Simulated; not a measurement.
# 1T-CaI2 monolayer in a perpendicular field

What dipole does a perpendicular field induce in the 1T-CaI2 monolayer, and does the gap follow? A positive field points along +c.

Method: plane-wave DFT, PBE-D3(BJ), built-in PAW.

### 1. Starting point

The cell holds 3 atoms: 2 I and 1 Ca. Its edges and angles: a = 4.550 Å, b = 4.550 Å, c = 37.424 Å, α = 90.0°, β = 90.0°, γ = 120.0°. Vacuum lies along c.

### 2. Relaxing the slab

The starting cell is a guess, so the in-plane lattice and the atoms are relaxed first, with the slab cut off from its images along the normal.

File input.yaml:

```yaml
crystal:
  lattice:
    - [4.55, 0.0, 0.0]
    - [-2.275, 3.9404155872, 0.0]
    - [0.0, 0.0, 37.4235946791]
  atoms:
    - { symbol: I, position: [0.6666666667, 0.3333333333, 0.4569309856] }
    - { symbol: Ca, position: [0.0, 0.0, 0.5] }
    - { symbol: I, position: [0.3333333333, 0.6666666667, 0.5430690144] }
  periodic: [true, true, false]
kpoints:
  mp_grid: { grid: [12, 12, 1] }
hamiltonian:
  xc: pbe
  dispersion: d3bj
scf:
  occupations: { method: fermi_dirac, width: 0.05 }
  convergence: { dr2_threshold: 1.0e-09 }
relax:
  f_tol: 0.004
  max_steps: 90
  cell: {}
output:
  write_potential: true
  write_density: true
  volumetric_format: npy
```

On the command line:

```bash
> dft run input.yaml --threads 2 --pin off --max-ram 3072MiB --backend cpu --events-out ev --progress --plain --runs-dir out
```

Numbers of over 12 decimals in the logs are rounded to 6 here.

What it wrote:

```text
Warning: relax.cell: scf.convergence.dr2_threshold = 1e-9 eV is looser than the 1.71562433102e-10 eV advised for a relaxation that steers and ends on the stress (1e-10 eV for each atom of the cell: 3, times the square of relax.cell.stress_2d_tol = 0.05 N/m over 13.2 Å (the atoms' height at the walk's start and 5 Å past either face), 3.781e-2 GPa, over a crystal's default 0.05). What an SCF threshold leaves in a stress goes as its square root, and in the free energy as the threshold itself, and one threshold admits the most on a small cell: [figures from the program's tests cut] Set scf.convergence.dr2_threshold to 1.71562433102e-10 eV or tighter. [rest of the remark cut]
Engine: dft, x86_64-unknown-linux-gnu
Pseudopotentials: kind: paw
Pseudopotential: I, paw, valence charge 17, recommended cutoff 420 eV (normal), I.paw
Pseudopotential: Ca, paw, valence charge 10, recommended cutoff 420 eV (normal), Ca.paw
Functional definition: PBE
  parameter kappa = 0.804
  parameter beta = 0.066725
  exchange = pbe_x(kappa = kappa, mu = beta*pi^2/3)
  correlation = pbe_c(beta = beta)
Crystal: 3 atoms, lattice volume = 670.964 Å³
Basis set: ecut = 420 eV, 13151 PW (Γ), exchange–correlation on 64×64×512 points (8 copies of the dense FFT grid, shifted against one another)
Bands: 27, of which v1, the nominal top of the filled ones, is band 22 counted from 1 (21 counted from 0)
Symmetry: 12 space group operations
Space group: P-3m1 (ITA 164), of the structure as read, at distance tolerance 8.8e-5 Å
k-points: 19 of 144
Non-local potential: I, projectors of the file, l = 0: 2, l = 1: 2, l = 2: 2, l = 3: 2
Non-local potential: Ca, projectors of the file, l = 0: 3, l = 1: 2, l = 2: 2
PAW form: soft (Blöchl's): semilocal exchange-correlation on the pseudo side does not see the compensation charge
PAW one-centre angular grid: I, 590 points (default); XC on 64 Gauss nodes
PAW one-centre angular grid: Ca, 110 points (default); XC on 64 Gauss nodes
Initial density: superposition of atomic densities (neutral atoms: chi_scale 0, normalization atom), corrected by the library's trained network
Initial wavefunctions: pseudopotential atomic-orbital guess
Functional: x = pbe(κ = 0.804, μ = 0.219515), c = pbe(β = 0.066725)
SCF iter   1: F=—  HF=-16848.170067 eV  |F-HF|=—  |Δ(HF+E_count)|=         —  Δρ=2.98e-4  dr2=1.10e-3  ethr=1.77e-3  ⟨swp⟩=22.5  Hψ=5228  notcnv=0
preconditioner: auto → Resta (q_TF=auto, 1.733 Å⁻¹)  ε∞=1.4  [insulator: Δε(μ)=4.067 eV  Ē_g=8.848 eV  σ=0.050 eV  W_gap=1.00  n_scr=74 (ndim 8)  ℏωp=5.7 eV  f_vac=0.807  D(μ)=0.00/eV (n_scr^D=0)  ε∞_Penn≈1.4  vacuum switching on, ρ_ref=5.7e-3 e/Å³]
SCF iter   2: F=—  HF=-16848.170919 eV  |F-HF|=—  |Δ(HF+E_count)|=   8.52e-4  Δρ=1.29e-4  dr2=1.37e-4  ethr=2.50e-6  ⟨swp⟩=4.2  Hψ=1535  notcnv=0  defer=19
SCF iter   3: F=—  HF=-16848.171298 eV  |F-HF|=—  |Δ(HF+E_count)|=   3.79e-4  Δρ=4.40e-5  dr2=1.81e-5  ethr=3.12e-7  ⟨swp⟩=3.4  Hψ=1008  notcnv=0  defer=19
SCF iter   4: F=—  HF=-16848.171316 eV  |F-HF|=—  |Δ(HF+E_count)|=   1.79e-5  Δρ=1.77e-5  dr2=3.34e-6  ethr=4.12e-8  ⟨swp⟩=4.0  Hψ=1050  notcnv=0  defer=19
SCF iter   5: F=—  HF=-16848.171459 eV  |F-HF|=—  |Δ(HF+E_count)|=   1.43e-4  Δρ=6.45e-6  dr2=2.77e-7  ethr=7.60e-9  ⟨swp⟩=3.5  Hψ=1045  notcnv=0  defer=19
SCF iter   6: F=—  HF=-16848.171459 eV  |F-HF|=—  |Δ(HF+E_count)|=   3.56e-7  Δρ=1.15e-6  dr2=8.73e-9  ethr=6.30e-10  ⟨swp⟩=3.1  Hψ=759  notcnv=0  defer=19
SCF iter   7: F=-16848.171459 eV  HF=-16848.171459 eV  |F-HF|=5.86e-9  |Δ(HF+E_count)|=   5.23e-8  Δρ=2.56e-7  dr2=3.57e-10  ethr=2.27e-12  ⟨swp⟩=11.5  Hψ=3563  notcnv=0
SCF 1 converged in 7 iterations: F = -16848.171459 eV  dr2 = 3.57e-10
  greatest PAW one-centre occupation: 0.999 electrons in one spin orbital (limit 2), on the I atom at site 2 (counted from 0), in its partial waves of l = 2
relax step   1: F+E_penalty+E_count = -16848.17145938 eV  Δ(F+E_penalty+E_count) = +0.000e0 eV  max|allowed force component| = 4.672e-1 eV/Å  Δτ_max = 0.0000 Å  P = +0.441 N/m  Ω = 670.964 Å³  fix = [c, alpha, beta]  reactions: c +0.000 N/m  (7 SCF iters, accepted)
Crystal: 3 atoms, lattice volume = 660.165 Å³
Basis set: ecut = 420 eV, 12899 PW (Γ), exchange–correlation on 64×64×512 points (8 copies of the dense FFT grid, shifted against one another)
Initial density: handed on by an earlier stage of this run
Initial wavefunctions: those handed on with the density
iter 1 solved again at ethr=1.84e-4 eV; its pass at ethr=3.10e-3 eV (dr2=8.10e-2 eV) is discarded
SCF iter   1: F=—  HF=-16848.243547 eV  |F-HF|=—  |Δ(HF+E_count)|=         —  Δρ=2.20e-3  dr2=7.16e-2  ethr=1.84e-4  ⟨swp⟩=2.2  Hψ=3986  notcnv=0
preconditioner: auto → Resta (q_TF=auto, 1.737 Å⁻¹)  ε∞=1.4  [insulator: Δε(μ)=4.008 eV  Ē_g=8.812 eV  σ=0.050 eV  W_gap=1.00  n_scr=62 (ndim 8)  ℏωp=5.8 eV  f_vac=0.796  D(μ)=0.00/eV (n_scr^D=0)  ε∞_Penn≈1.4  vacuum switching on, ρ_ref=5.6e-3 e/Å³]
SCF iter   2: F=—  HF=-16848.230314 eV  |F-HF|=—  |Δ(HF+E_count)|=   1.32e-2  Δρ=1.17e-3  dr2=1.07e-2  ethr=1.63e-4  ⟨swp⟩=4.7  Hψ=1071  notcnv=0  defer=2
SCF iter   3: F=—  HF=-16848.228351 eV  |F-HF|=—  |Δ(HF+E_count)|=   1.96e-3  Δρ=6.26e-4  dr2=1.55e-3  ethr=2.44e-5  ⟨swp⟩=3.6  Hψ=1129  notcnv=0  defer=2
SCF iter   4: F=—  HF=-16848.228540 eV  |F-HF|=—  |Δ(HF+E_count)|=   1.89e-4  Δρ=1.49e-4  dr2=1.06e-4  ethr=3.52e-6  ⟨swp⟩=2.1  Hψ=647  notcnv=0  defer=2
SCF iter   5: F=—  HF=-16848.228566 eV  |F-HF|=—  |Δ(HF+E_count)|=   2.55e-5  Δρ=1.91e-5  dr2=2.63e-6  ethr=2.41e-7  ⟨swp⟩=3.1  Hψ=893  notcnv=0  defer=2
SCF iter   6: F=—  HF=-16848.228698 eV  |F-HF|=—  |Δ(HF+E_count)|=   1.32e-4  Δρ=5.37e-6  dr2=1.19e-7  ethr=5.99e-9  ⟨swp⟩=3.2  Hψ=954  notcnv=0  defer=2
SCF iter   7: F=—  HF=-16848.228698 eV  |F-HF|=—  |Δ(HF+E_count)|=   1.26e-7  Δρ=1.22e-6  dr2=5.91e-9  ethr=2.70e-10  ⟨swp⟩=3.4  Hψ=1077  notcnv=0  defer=2
SCF iter   8: F=-16848.228698 eV  HF=-16848.228698 eV  |F-HF|=6.40e-10  |Δ(HF+E_count)|=   1.14e-8  Δρ=1.71e-7  dr2=1.86e-10  ethr=2.27e-12  ⟨swp⟩=11.5  Hψ=3430  notcnv=0
SCF 2 converged in 8 iterations: F = -16848.228698 eV  dr2 = 1.86e-10
relax step   2: F+E_penalty+E_count = -16848.22869816 eV  Δ(F+E_penalty+E_count) = -5.724e-2 eV  max|allowed force component| = 1.753e-1 eV/Å  Δτ_max = 0.1944 Å  P = -0.705 N/m  Ω = 660.165 Å³  energy of the carried Pulay correction = +1.465e-4 eV  fix = [c, alpha, beta]  reactions: c -0.000 N/m  (8 SCF iters, accepted)
Crystal: 3 atoms, lattice volume = 656.669 Å³
Basis set: ecut = 420 eV, 12863 PW (Γ), exchange–correlation on 64×64×512 points (8 copies of the dense FFT grid, shifted against one another)
iter 1 solved again at ethr=1.22e-5 eV; its pass at ethr=3.10e-3 eV (dr2=5.39e-3 eV) is discarded
SCF iter   1: F=—  HF=-16848.240876 eV  |F-HF|=—  |Δ(HF+E_count)|=         —  Δρ=5.83e-4  dr2=6.17e-3  ethr=1.22e-5  ⟨swp⟩=2.6  Hψ=3392  notcnv=0
preconditioner: auto → Resta (q_TF=auto, 1.739 Å⁻¹)  ε∞=1.4  [insulator: Δε(μ)=3.830 eV  Ē_g=8.680 eV  σ=0.050 eV  W_gap=1.00  n_scr=62 (ndim 8)  ℏωp=5.8 eV  f_vac=0.799  D(μ)=0.00/eV (n_scr^D=0)  ε∞_Penn≈1.4  vacuum switching on, ρ_ref=5.5e-3 e/Å³]
SCF iter   2: F=—  HF=-16848.239645 eV  |F-HF|=—  |Δ(HF+E_count)|=   1.23e-3  Δρ=2.73e-4  dr2=9.29e-4  ethr=1.22e-5  ⟨swp⟩=3.8  Hψ=1187  notcnv=0
SCF iter   3: F=—  HF=-16848.239436 eV  |F-HF|=—  |Δ(HF+E_count)|=   2.09e-4  Δρ=1.44e-4  dr2=7.43e-5  ethr=2.11e-6  ⟨swp⟩=3.4  Hψ=1069  notcnv=0
SCF iter   4: F=—  HF=-16848.239420 eV  |F-HF|=—  |Δ(HF+E_count)|=   1.59e-5  Δρ=2.44e-5  dr2=2.64e-6  ethr=1.69e-7  ⟨swp⟩=2.1  Hψ=666  notcnv=0
SCF iter   5: F=—  HF=-16848.239562 eV  |F-HF|=—  |Δ(HF+E_count)|=   1.42e-4  Δρ=3.58e-6  dr2=7.79e-8  ethr=6.00e-9  ⟨swp⟩=2.6  Hψ=833  notcnv=0
SCF iter   6: F=—  HF=-16848.239562 eV  |F-HF|=—  |Δ(HF+E_count)|=   1.28e-7  Δρ=1.19e-6  dr2=8.11e-9  ethr=1.77e-10  ⟨swp⟩=3.4  Hψ=1096  notcnv=0
SCF iter   7: F=-16848.239562 eV  HF=-16848.239562 eV  |F-HF|=1.85e-9  |Δ(HF+E_count)|=   8.41e-9  Δρ=2.30e-7  dr2=2.42e-10  ethr=2.27e-12  ⟨swp⟩=11.3  Hψ=3389  notcnv=0
SCF 3 converged in 7 iterations: F = -16848.239562 eV  dr2 = 2.42e-10
relax step   3: F+E_penalty+E_count = -16848.23956227 eV  Δ(F+E_penalty+E_count) = -1.086e-2 eV  max|allowed force component| = 2.503e-2 eV/Å  Δτ_max = 0.0380 Å  P = -0.368 N/m  Ω = 656.669 Å³  energy of the carried Pulay correction = +1.944e-4 eV  fix = [c, alpha, beta]  reactions: c -0.000 N/m  (7 SCF iters, accepted)
[...]
relax step   4: F+E_penalty+E_count = -16848.24274735 eV  Δ(F+E_penalty+E_count) = -3.185e-3 eV  max|allowed force component| = 1.683e-2 eV/Å  Δτ_max = 0.0006 Å  P = -0.171 N/m  Ω = 649.825 Å³  energy of the carried Pulay correction = +2.890e-4 eV  fix = [c, alpha, beta]  reactions: c -0.000 N/m  (7 SCF iters, accepted)
[...]
relax step   5: F+E_penalty+E_count = -16848.24472233 eV  Δ(F+E_penalty+E_count) = -1.975e-3 eV  max|allowed force component| = 1.987e-2 eV/Å  Δτ_max = 0.0145 Å  P = +0.006 N/m  Ω = 640.418 Å³  energy of the carried Pulay correction = +4.206e-4 eV  fix = [c, alpha, beta]  reactions: c +0.000 N/m  (7 SCF iters, accepted)
[...]
relax step   6: F+E_penalty+E_count = -16848.24489132 eV  Δ(F+E_penalty+E_count) = -1.690e-4 eV  max|allowed force component| = 1.390e-3 eV/Å  Δτ_max = 0.0071 Å  P = -0.005 N/m  Ω = 639.106 Å³  energy of the carried Pulay correction = +4.391e-4 eV  fix = [c, alpha, beta]  reactions: c -0.000 N/m  (6 SCF iters, accepted)
Basis set: ecut = 420 eV, 12539 PW (Γ), exchange–correlation on 60×60×512 points (8 copies of the dense FFT grid, shifted against one another)
Initial wavefunctions: pseudopotential atomic-orbital guess (no wavefunctions were taken with the density)
iter 1 solved again at ethr=3.74e-7 eV; its pass at ethr=3.10e-3 eV (dr2=1.65e-4 eV) is discarded
SCF iter   1: F=—  HF=-16848.244298 eV  |F-HF|=—  |Δ(HF+E_count)|=         —  Δρ=1.56e-5  dr2=2.26e-7  ethr=3.74e-7  ⟨swp⟩=5.6  Hψ=6657  notcnv=0
preconditioner: auto → Resta (q_TF=auto, 1.747 Å⁻¹)  ε∞=1.4  [insulator: Δε(μ)=3.786 eV  Ē_g=8.789 eV  σ=0.050 eV  W_gap=1.00  n_scr=62 (ndim 8)  ℏωp=5.9 eV  f_vac=0.798  D(μ)=0.00/eV (n_scr^D=0)  ε∞_Penn≈1.4  vacuum switching on, ρ_ref=5.6e-3 e/Å³]
SCF iter   2: F=—  HF=-16848.244434 eV  |F-HF|=—  |Δ(HF+E_count)|=   1.36e-4  Δρ=7.57e-6  dr2=5.42e-8  ethr=5.13e-10  ⟨swp⟩=4.4  Hψ=1396  notcnv=0
SCF iter   3: F=—  HF=-16848.244434 eV  |F-HF|=—  |Δ(HF+E_count)|=   5.81e-8  Δρ=1.12e-6  dr2=2.22e-8  ethr=1.23e-10  ⟨swp⟩=2.4  Hψ=961  notcnv=0
SCF iter   4: F=-16848.244434 eV  HF=-16848.244434 eV  |F-HF|=5.46e-10  |Δ(HF+E_count)|=   4.39e-9  Δρ=5.05e-7  dr2=6.75e-10  ethr=2.27e-12  ⟨swp⟩=15.8  Hψ=4660  notcnv=0
SCF 7 converged in 4 iterations: F = -16848.244434 eV  dr2 = 6.75e-10
relax step   7: F+E_penalty+E_count = -16848.24443379 eV  Δ(F+E_penalty+E_count) = +4.575e-4 eV  max|allowed force component| = 1.370e-3 eV/Å  Δτ_max = 0.0000 Å  P = -0.005 N/m  Ω = 639.106 Å³  fix = [c, alpha, beta]  reactions: c -0.000 N/m  stress off target by 5.44e-3 N/m on what of the cell is left free  SCF on the basis re-selected at this cell (its energy is not comparable with the rows above)  (4 SCF iters)
basis re-selected at this cell: Δ(F+E_penalty+E_count) = +4.575e-4 eV, ΔP = +0.000 N/m vs the last step (what re-selecting the basis moved, of the pressure what is left beyond the Pulay correction that the steps carried, after the strain that the cell walked since its last selection, with what the two solves' SCF thresholds leave and, on support functions, any second-order correction that the steps lacked; it is no measure of the basis error at this ecutwfc). The dense FFT grid was sized anew with the basis: this SCF ran on 30×30×256 points, the steps before it on 32×32×256, so part of this shift can come from that change (see relax.cell in the input reference). [rest of the remark cut]
WARN: The output density's exchange-correlation potential varies sharply where the density is thin. Do not read a vacuum level from v_tot or v_xc, or from such a field of the output density. On a cell that repeats whose density bears no net charge and no dipole along the vacuum's axis use v_es (v_loc + v_h of the components); under efield.dipole_correction with no amplitude use v_es + v_field, which holds any externa [...]
SCF converged after 4 iterations
Free energy (F): -16848.244434 eV
Harris-Foulkes:  -16848.244434 eV  (|F-HF|=5.46e-10)
Internal energy: -16848.244434 eV  (E = F + TS)
E sigma→0 (E₀):  -16848.244434 eV
Fermi energy:    -4.751797 eV
--- Per-component energies (eV) ---
  E_band       = -1415.824480
  E_kinetic    = 655.287367
  E_local      = -81334.059786  (includes V_loc(G=0)·N_el)
  E_nonlocal   = -117.103585
  E_hartree    = 40354.229613
  E_xc         = -393.554696
  E_vxc        = -428.586763  (∫ρ·V_xc dr)
  E_paw        = -10492.081674  (= ΣΔE_a)
  E_vpaw       = -899.820721  (= ΣTr[D̂ρ^β])
  E_aug_tail   = -0.000030  (compensation charges beyond the density's cutoff)
  E_ewald      = 34479.680449
  E_disp       = -0.642090  (pairwise vdW)
  E_smearing   = -0.000000  (= −TS)
  E_closure    = 0.000000  (closes the sum)
  Σ components = -16848.244434   (vs F -16848.244434, Δ=0.00e0)
--- Forces (eV/Å), atoms counted from 1 ---
  atom   1  I      0.00000000    -0.00000000    -0.00136967
  atom   2  Ca     0.00000000    -0.00000000     0.00000000
  atom   3  I      0.00000000     0.00000000     0.00136967
  max |Σ_I F_I| component: 5.78e-19 eV/Å
--- 2D stress c σ (N/m, compression-positive) ---
       -0.005436       0.000000      -0.000000
        0.000000      -0.005436      -0.000000
       -0.000000      -0.000000      -0.000000
  P = ½ c Tr σ = -0.0054 N/m
--- Band table (eV; the first three rows and the last of 19) ---
  k-point 0: bands = [... 18 lower, -7.2740, -7.0942, -6.6374, -6.6374, -2.0838, -2.0037, -2.0037, -1.7207, ... 1 higher]
  k-point 1: bands = [... 18 lower, -7.2827, -6.9930, -6.8278, -6.6854, -2.1021, -1.9274 (-1.9274°), -1.9083 (-1.9083°), -1.6193, ... 1 higher]
  k-point 2: bands = [... 18 lower, -7.3058, -7.2587, -6.9460, -6.8105, -2.2862, -1.7286, -1.7200, -1.3595, ... 1 higher]
  k-point 18: bands = [... 18 lower, -8.3044, -7.7710, -7.4225, -7.4225, -1.6838, -1.5530, -1.5530, -0.6268, ... 1 higher]
  ° read free of the cell's end (the report's vacuum.weakly_bound_levels)
--- Relaxed structure (6 steps of the walk, 6 accepted, 1 SCFs on fresh bases) ---
  F+E_penalty+E_count = -16848.24443379 eV   max|allowed force component| = 1.370e-3 eV/Å   (the final SCF, on the basis selected at the relaxed cell)
  cell:  # Å, volume = 639.1063 Å³
    - [4.440670, 0.0, 0]
    - [-2.220335, 3.845733, 0]
    - [0, 0, 37.4235946791]
  atoms:
    - { symbol: I, position: [0.666667, 0.333333, 0.452189] }
    - { symbol: Ca, position: [0, 0, 0.5] }
    - { symbol: I, position: [0.333333, 0.666667, 0.547811] }
```

The job ended after 55 s (2 threads of Intel Xeon Platinum 8488C (Sapphire Rapids), shared host; peak memory 0.95 GiB; 1.8 min of CPU time).

The steps of the relaxation:

| step | energy less that of the first step (eV) | largest force component (eV/Å) | volume (Å³) |
| --- | --- | --- | --- |
| 1 | 0.0000 | 0.4672 | 670.96 |
| 2 | -0.0572 | 0.1753 | 660.17 |
| 3 | -0.0681 | 0.0250 | 656.67 |
| 4 | -0.0713 | 0.0168 | 649.83 |
| 5 | -0.0733 | 0.0199 | 640.42 |
| 6 | -0.0734 | 0.0014 | 639.11 |
| 7* | -0.0730 | 0.0014 | 639.11 |

Relaxation steps marked * repeat the geometry before them on a plane-wave basis chosen anew for their cell, so energy and pressure can jump there.

The run keeps the 12 symmetry operations that it works with, so distortions that break them were not tested.

| cell as run | before | after | change |
| --- | --- | --- | --- |
| a (Å) | 4.550 | 4.441 | -2.4 % |
| b (Å) | 4.550 | 4.441 | -2.4 % |

The atoms that moved most (Å, along periodic axes as changes of fractional coordinates times the final cell, across vacuum about the mean position):

| atom | dx | dy | dz | length |
| --- | --- | --- | --- | --- |
| I1 | 0.000 | 0.000 | -0.177 | 0.177 |
| I3 | 0.000 | 0.000 | 0.177 | 0.177 |

The relaxed structure:

```cif
data_structure
_symmetry_space_group_name_H-M 'P 1'
_symmetry_Int_Tables_number 1
_cell_length_a 4.4407
_cell_length_b 4.4407
_cell_length_c 37.4236
_cell_angle_alpha 90.000
_cell_angle_beta 90.000
_cell_angle_gamma 120.000
_cell_volume 639.11
loop_
_atom_site_label
_atom_site_type_symbol
_atom_site_fract_x
_atom_site_fract_y
_atom_site_fract_z
_atom_site_occupancy
I1 I 0.66667 0.33333 0.45219 1
Ca2 Ca 0.00000 0.00000 0.50000 1
I3 I 0.33333 0.66667 0.54781 1
```

Numbers from this step:

```yaml
gap_on_the_k_mesh: 3.786 eV
```

The lattice constant a goes from 4.550 to 4.441 Å.

[end of part 1 of 2]

[Logs are printed without paths, hosts, clocks, repeated set-up lines and the standing remarks that a program may print on its own settings, such as how far it seeks lower states.]

[Hosts, paths, dates, database ids (printed as entryN), source tags and the programs' standing remarks are cut or masked in the printed files.]

[Maps of the electrostatic potential energy from the program leave out the sawtooth potential of an applied field or a dipole correction, so their vacuum need not be flat; planar profiles and work functions include it.]
